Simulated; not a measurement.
## Electron–phonon scattering in AlV2C (P6_3/mmc)

How good a conductor is AlV2C (P6_3/mmc) when only phonons scatter, and how much computing does the answer need?

Method: DFT PBE, scalar-relativistic, plane waves, PAW; PAW set soft_1.

## 1. The starting structure

The structure is hexagonal, space group P6_3/mmc (No. 194). The conventional cell has a = 2.888 Å, b = 2.888 Å, c = 13.105 Å, α = 90.00°, β = 90.00°, γ = 120.00°. Nearest to Al lie 6 V at 2.72 Å and 6 Al at 2.89 Å. Nearest to V lie 3 C at 2.02 Å and 3 Al at 2.72 Å. C has 6 V at 2.02 Å nearest. Farther neighbours are not listed.

## 2. Relaxation

Lattice constant and positions set the bands and the force constants, so the cell is relaxed first.

The input, input.yaml:

```yaml
crystal:
  lattice:
    - [2.8875990726, 0.0, 0.0]
    - [-1.4437995363, 2.5007341528, 0.0]
    - [0.0, 0.0, 13.10482311]
  atoms:
    - { symbol: Al, position: [0.33333333, 0.66666667, 0.25] }
    - { symbol: Al, position: [0.66666667, 0.33333333, 0.75] }
    - { symbol: V, position: [0.33333333, 0.66666667, 0.58638422] }
    - { symbol: V, position: [0.66666667, 0.33333333, 0.41361578] }
    - { symbol: V, position: [0.66666667, 0.33333333, 0.08638422] }
    - { symbol: V, position: [0.33333333, 0.66666667, 0.91361578] }
    - { symbol: C, position: [0.0, 0.0, 0.0] }
    - { symbol: C, position: [0.0, 0.0, 0.5] }
kpoints:
  mp_grid: { grid: [12, 12, 2] }
hamiltonian:
  xc: pbe
  pseudopotentials: { kind: paw, paw: { folder: soft_1 } }
scf:
  occupations: { method: gaussian, width: 0.1 }
output:
  forces: true
  stress: true
  eigenvalues: true
relax:
  adjacent_minimum: "off"
  f_tol: 0.005
  max_steps: 80
  cell: { stress_tol: 0.05 }
```

Launch:

```console
> dft run input.yaml --threads 16 --pin off --max-ram 92160MiB --backend cuda --events-out ev --progress --plain --runs-dir out --max-vram 78GiB
```

Numbers of over 12 decimals in the logs are rounded to 6 here.

Log:

```text
Engine: dft, aarch64-unknown-linux-gnu
Pseudopotentials: kind: paw
Pseudopotential: Al, paw, valence charge 3, recommended cutoff 420 eV (normal), soft_1/Al.paw
Pseudopotential: V, paw, valence charge 13, recommended cutoff 420 eV (normal), soft_1/V.paw
Pseudopotential: C, paw, valence charge 4, recommended cutoff 420 eV (normal), soft_1/C.paw
Functional definition: PBE
  parameter kappa = 0.804
  parameter beta = 0.066725
  exchange = pbe_x(kappa = kappa, mu = beta*pi^2/3)
  correlation = pbe_c(beta = beta)
[...]
Crystal: 8 atoms, lattice volume = 94.631 Å³
Basis set: ecut = 420 eV, 1855 PW (Γ), exchange–correlation on 40×40×180 points (8 copies of the dense FFT grid, shifted against one another)
Bands: 41, of which v1, the nominal top of the filled ones, is band 33 counted from 1 (32 counted from 0)
Symmetry: 24 space group operations
Space group: P63/mmc (ITA 194), of the structure as read, at distance tolerance 4.6e-5 Å
k-points: 38 of 288
Non-local potential: Al, projectors of the file, l = 0: 2, l = 1: 2, l = 2: 1
Non-local potential: V, projectors of the file, l = 0: 3, l = 1: 2, l = 2: 3, l = 3: 1
Non-local potential: C, projectors of the file, l = 0: 2, l = 1: 2, l = 2: 1
PAW form: soft (Blöchl's): semilocal exchange-correlation on the pseudo side does not see the compensation charge
PAW one-centre angular grid: Al, 110 points (default); XC on 64 Gauss nodes
PAW one-centre angular grid: V, 590 points (default); XC on 64 Gauss nodes
PAW one-centre angular grid: C, 110 points (default); XC on 64 Gauss nodes
Initial density: superposition of atomic densities (chi_scale 0.1, normalization cell, long waves kept (reshape's long-wave potential 0.28 eV rms))
Initial wavefunctions: pseudopotential atomic-orbital guess
[...]
Functional: x = pbe(κ = 0.804, μ = 0.219515), c = pbe(β = 0.066725)
SCF iter   1: F=—  HF=-13233.098142 eV  |F-HF|=—  |Δ(HF+E_count)|=         —  Δρ=9.64e-2  dr2=1.09e1  ethr=3.10e-3  ⟨swp⟩=5.4  Hψ=5373  notcnv=0
preconditioner: auto → Kerker (q_TF=auto, 2.569 Å⁻¹)  [metal: Δε(μ)=0.041 eV  Ē_g=6.245 eV  σ=0.100 eV  W_gap=0.23  n_scr=28 (ndim 8)  ℏωp=22.3 eV  f_vac=0.000  D(μ)=3.73/eV (n_scr^D=28)]
SCF iter   2: F=—  HF=-13230.883666 eV  |F-HF|=—  |Δ(HF+E_count)|=    2.21e0  Δρ=2.56e-2  dr2=9.41e-1  ethr=3.10e-3  ⟨swp⟩=2.9  Hψ=3349  notcnv=0  defer=19
[...]
SCF iter   9: F=-13230.767060 eV  HF=-13230.767060 eV  |F-HF|=1.82e-11  |Δ(HF+E_count)|=   3.97e-8  Δρ=1.92e-6  dr2=2.53e-9  ethr=1.52e-10  ⟨swp⟩=7.6  Hψ=7492  notcnv=0
SCF 1 converged in 9 iterations: F = -13230.767060 eV  dr2 = 2.53e-9
  greatest PAW one-centre occupation: 1.000 electrons in one spin orbital (limit 2), on the V atom at site 5 (counted from 0), in its partial waves of l = 0
relax step   1: F+E_penalty+E_count = -13230.76705977 eV  Δ(F+E_penalty+E_count) = +0.000e0 eV  max|allowed force component| = 1.551e-1 eV/Å  Δτ_max = 0.0000 Å  P = +1.932 GPa  Ω = 94.631 Å³  (9 SCF iters, dr2 threshold 1.00e-7 eV, accepted)
[...]
Crystal: 8 atoms, lattice volume = 96.094 Å³
Basis set: ecut = 420 eV, 1891 PW (Γ), exchange–correlation on 40×40×180 points (8 copies of the dense FFT grid, shifted against one another)
[...]
iter 1 solved again at ethr=5.36e-5 eV; its pass at ethr=3.10e-3 eV (dr2=3.54e-2 eV) is discarded
SCF iter   1: F=—  HF=-13230.781723 eV  |F-HF|=—  |Δ(HF+E_count)|=         —  Δρ=3.30e-3  dr2=3.59e-2  ethr=5.36e-5  ⟨swp⟩=1.1  Hψ=7356  notcnv=0
preconditioner: auto → Kerker (q_TF=auto, 2.563 Å⁻¹)  [metal: Δε(μ)=0.026 eV  Ē_g=5.389 eV  σ=0.100 eV  W_gap=0.15  n_scr=28 (ndim 8)  ℏωp=22.1 eV  f_vac=0.000  D(μ)=5.82/eV (n_scr^D=66)]
SCF iter   2: F=—  HF=-13230.778239 eV  |F-HF|=—  |Δ(HF+E_count)|=   3.48e-3  Δρ=1.48e-3  dr2=1.07e-2  ethr=5.36e-5  ⟨swp⟩=1.7  Hψ=1663  notcnv=0
[...]
SCF iter   6: F=-13230.776603 eV  HF=-13230.776603 eV  |F-HF|=2.52e-7  |Δ(HF+E_count)|=   5.25e-8  Δρ=1.77e-5  dr2=3.58e-7  ethr=1.21e-9  ⟨swp⟩=6.3  Hψ=8051  notcnv=0
SCF 2 converged in 6 iterations: F = -13230.776603 eV  dr2 = 3.58e-7
relax step   2: F+E_penalty+E_count = -13230.77660285 eV  Δ(F+E_penalty+E_count) = -9.543e-3 eV  max|allowed force component| = 1.377e-2 eV/Å  Δτ_max = 0.0144 Å  P = -0.254 GPa  Ω = 96.094 Å³  energy of the carried Pulay correction = -2.325e-3 eV  (6 SCF iters, dr2 threshold 8.00e-7 eV, accepted)
[...]
SCF 3 converged in 6 iterations: F = -13230.777056 eV  dr2 = 2.46e-9
relax step   3: F+E_penalty+E_count = -13230.77705626 eV  Δ(F+E_penalty+E_count) = -4.534e-4 eV  max|allowed force component| = 4.175e-4 eV/Å  Δτ_max = 0.0015 Å  P = -0.016 GPa  Ω = 95.936 Å³  energy of the carried Pulay correction = -2.076e-3 eV  (6 SCF iters, dr2 threshold 3.56e-7 eV, accepted)
[...]
SCF 4 converged in 6 iterations: F = -13230.779244 eV  dr2 = 9.99e-12
[...]
relax step   4: F+E_penalty+E_count = -13230.77924392 eV  Δ(F+E_penalty+E_count) = -2.188e-3 eV  max|allowed force component| = 4.525e-4 eV/Å  Δτ_max = 0.0000 Å  P = +0.004 GPa  Ω = 95.936 Å³  stress off target by 7.39e-3 GPa  SCF on the basis re-selected at this cell (its energy is not comparable with the rows above)  (6 SCF iters)
[...]
SCF converged after 6 iterations
Free energy (F): -13230.779244 eV
Harris-Foulkes:  -13230.779244 eV  (|F-HF|=5.46e-12)
Internal energy: -13230.751296 eV  (E = F + TS)
E sigma→0 (E₀):  -13230.765270 eV
Entropy (-TS):   -0.027948 eV (-3.493 meV/atom)
Fermi energy:    13.715537 eV
--- Per-component energies (eV) ---
  E_band       = -667.521724
  E_kinetic    = 1405.077603
  E_local      = -6905.886282  (includes V_loc(G=0)·N_el)
  E_nonlocal   = 391.011742
  E_hartree    = 3038.375993
  E_xc         = -633.659600
  E_vxc        = -762.000968  (∫ρ·V_xc dr)
  E_paw        = -5640.946130  (= ΣΔE_a)
  E_vpaw       = -872.479798  (= ΣTr[D̂ρ^β])
  E_aug_tail   = 0.003769  (compensation charges beyond the density's cutoff)
  E_ewald      = -4884.728391
  E_smearing   = -0.027948  (= −TS)
  E_closure    = -0.000000  (closes the sum)
  Σ components = -13230.779244   (vs F -13230.779244, Δ=0.00e0)
--- Forces (eV/Å), atoms counted from 1 ---
  atom   1  Al    -0.00000000     0.00000000     0.00000000
  atom   2  Al    -0.00000000    -0.00000000     0.00000000
  atom   3  V     -0.00000000     0.00000000    -0.00045252
  atom   4  V      0.00000000    -0.00000000     0.00045252
  atom   5  V      0.00000000    -0.00000000    -0.00045252
  atom   6  V      0.00000000     0.00000000     0.00045252
  atom   7  C     -0.00000000     0.00000000     0.00000000
  atom   8  C     -0.00000000    -0.00000000     0.00000000
  max |Σ_I F_I| component: 1.25e-16 eV/Å
--- Stress (GPa, compression-positive) ---
        0.007392      -0.000000       0.000000
       -0.000000       0.007392       0.000000
        0.000000       0.000000      -0.003690
  P = ⅓ Tr σ = 0.0037 GPa (0.037 kbar)
--- Band table (eV; the first three rows and the last of 38) ---
  k-point 0: bands = [... 29 lower, 13.1245, 13.4524, 13.4524, 13.4681, 13.4681, 14.2969, 14.2969, 14.3333, ... 4 higher]
  k-point 1: bands = [... 29 lower, 13.0015, 13.4602, 13.4602, 13.4602, 13.4602, 14.3146, 14.3146, 14.3146, ... 4 higher]
  k-point 2: bands = [... 29 lower, 13.1758, 13.2729, 13.3055, 13.5488, 13.5676, 14.0673, 14.2493, 14.2565, ... 4 higher]
  k-point 37: bands = [... 29 lower, 11.7831, 12.1541, 12.1541, 13.0093, 13.0093, 14.6998, 14.6998, 15.1179, ... 4 higher]
--- Relaxed structure (3 steps of the walk, 3 accepted, 1 SCFs on fresh bases) ---
  F+E_penalty+E_count = -13230.77924392 eV   max|allowed force component| = 4.525e-4 eV/Å   (the final SCF, on the basis selected at the relaxed cell)
  cell:  # Å, volume = 95.9364 Å³
    - [2.904221, 0.0, 0.0]
    - [-1.452110, 2.515129, 0.0]
    - [0.0, 0.0, 13.133895]
  atoms:
    - { symbol: Al, position: [0.333333, 0.666667, 0.250000] }
    - { symbol: Al, position: [0.666667, 0.333333, 0.75] }
    - { symbol: V, position: [0.333333, 0.666667, 0.585399] }
    - { symbol: V, position: [0.666667, 0.333333, 0.414601] }
    - { symbol: V, position: [0.666667, 0.333333, 0.085399] }
    - { symbol: V, position: [0.333333, 0.666667, 0.914601] }
    - { symbol: C, position: [0, 0, 0] }
    - { symbol: C, position: [0, 0, 0.500000] }
```

Run time: 3.2 s. Hardware: 1 × NVIDIA GB200 with 16 threads of Arm Neoverse V2, shared host; peak memory 1 GiB; 7.6 s of CPU time.

This run has no spin polarisation, although V can carry a moment.

Step by step:

```tsv
step	energy less that of the first step (eV)	largest force component (eV/Å)	pressure (GPa)	volume (Å³)
1	0.0000	0.1551	1.93	94.63
2	-0.0095	0.0138	-0.25	96.09
3	-0.0100	0.0004	-0.02	95.94
4	-0.0122	0.0005	0.00	95.94
```

The log counts 1 steps on a newly chosen plane-wave basis, not all of them marked here; energy and pressure can jump at such steps.

Forces are held to the 24 operations that the run works with; a distortion that breaks them can't arise in this run.

```tsv
conventional cell, symmetrised	before	after	change
a (Å)	2.888	2.904	+0.6 %
b (Å)	2.888	2.904	+0.6 %
c (Å)	13.105	13.134	+0.2 %
volume (Å³/atom)	11.83	11.99	+1.4 %
```

The atoms that moved most (Å, as changes of fractional coordinates times the final cell):

```tsv
atom	dx	dy	dz	length
V3	0.000	0.000	-0.013	0.013
V6	0.000	0.000	0.013	0.013
V5	0.000	0.000	-0.013	0.013
V4	0.000	0.000	0.013	0.013
```

Final coordinates:

```cif
data_structure
_symmetry_space_group_name_H-M 'P 1'
_symmetry_Int_Tables_number 1
_cell_length_a 2.9042
_cell_length_b 2.9042
_cell_length_c 13.1339
_cell_angle_alpha 90.000
_cell_angle_beta 90.000
_cell_angle_gamma 120.000
_cell_volume 95.94
loop_
_atom_site_label
_atom_site_type_symbol
_atom_site_fract_x
_atom_site_fract_y
_atom_site_fract_z
_atom_site_occupancy
Al1 Al 0.33333 0.66667 0.25000 1
Al2 Al 0.66667 0.33333 0.75000 1
V3 V 0.33333 0.66667 0.58540 1
V4 V 0.66667 0.33333 0.41460 1
V5 V 0.66667 0.33333 0.08540 1
V6 V 0.33333 0.66667 0.91460 1
C7 C 0.00000 0.00000 0.00000 1
C8 C 0.00000 0.00000 0.50000 1
```

Numbers from this step:

```
pressure          : 0.003698 GPa
volume per atom   : 11.99 Å³/atom
metallic on mesh  : yes
gap on the k-mesh : 0 eV
```

The largest force is now 4.5e-4 eV/Å and the largest stress component 0.0074 GPa.

## 3. Tight relaxation

Residual forces and stress shift phonon frequencies, so the cell is relaxed again, with tight thresholds and the mesh and smearing of this input.

The input, input.yaml:

```yaml
crystal:
  lattice:
    - [2.9042206465, 0.0, 0.0]
    - [-1.4521103232, 2.515128858, 0.0]
    - [0.0, 0.0, 13.1338953565]
  atoms:
    - { symbol: Al, position: [0.3333333333, 0.6666666667, 0.25] }
    - { symbol: Al, position: [0.6666666667, 0.3333333333, 0.75] }
    - { symbol: V, position: [0.3333333333, 0.6666666667, 0.5853991685] }
    - { symbol: V, position: [0.6666666667, 0.3333333333, 0.4146008315] }
    - { symbol: V, position: [0.6666666667, 0.3333333333, 0.0853991685] }
    - { symbol: V, position: [0.3333333333, 0.6666666667, 0.9146008315] }
    - { symbol: C, position: [0.0, 0.0, 0.0] }
    - { symbol: C, position: [0.0, 0.0, 0.5] }
kpoints:
  mp_grid: { grid: [12, 12, 2] }
hamiltonian:
  xc: pbe
  pseudopotentials: { kind: paw, paw: { folder: soft_1 } }
scf:
  occupations: { method: methfessel_paxton, width: 0.2 }
output:
  forces: true
  stress: true
  eigenvalues: true
relax:
  adjacent_minimum: "off"
  f_tol: 0.001
  max_steps: 60
  cell: { stress_tol: 0.01 }
```

Log:

```text
[the first part of the log is left out]
  atom   2  Al     0.00000000     0.00000000     0.00000000
  atom   3  V      0.00000000    -0.00000000    -0.00004078
  atom   4  V      0.00000000     0.00000000     0.00004078
  atom   5  V     -0.00000000     0.00000000    -0.00004078
  atom   6  V      0.00000000    -0.00000000     0.00004078
  atom   7  C     -0.00000000     0.00000000     0.00000000
  atom   8  C     -0.00000000     0.00000000    -0.00000000
  max |Σ_I F_I| component: 1.09e-16 eV/Å
--- Stress (GPa, compression-positive) ---
[...]
cell:  # Å, volume = 95.9526 Å³
    - [2.904474, -2.886983648585082e-11, 0.0]
    - [-1.452237, 2.515348, 0.0]
    - [0.0, 0.0, 13.133820]
  atoms:
    - { symbol: Al, position: [0.333333, 0.666667, 0.250000] }
    - { symbol: Al, position: [0.666667, 0.333333, 0.750000] }
    - { symbol: V, position: [0.333333, 0.666667, 0.585353] }
    - { symbol: V, position: [0.666667, 0.333333, 0.414647] }
    - { symbol: V, position: [0.666667, 0.333333, 0.085353] }
    - { symbol: V, position: [0.333333, 0.666667, 0.914647] }
    - { symbol: C, position: [0, 0, 0] }
    - { symbol: C, position: [0, 0, 0.500000] }
[key lines of the parts left out:]
P = ⅓ Tr σ = -0.0018 GPa (-0.018 kbar)
```

The job ended after 3.6 s (1 × NVIDIA GB200 with 16 threads; peak memory 1.1 GiB).

Little changed from the start: no atom moved by 0.005 Å and no cell edge by 0.1 %.

Numbers from this step:

```yaml
pressure: -0.001796 GPa
```

The largest force is now 4.1e-5 eV/Å and the largest stress component 0.0033 GPa, small enough for phonons.

[end of part 1 of 2]

[Logs are printed without paths, hosts, clocks, repeated set-up lines and the standing remarks that a program may print on its own settings, such as how far it seeks lower states.]

[Hosts, paths, dates, database ids (printed as entryN), source tags and the programs' standing remarks are cut or masked in the printed files.]
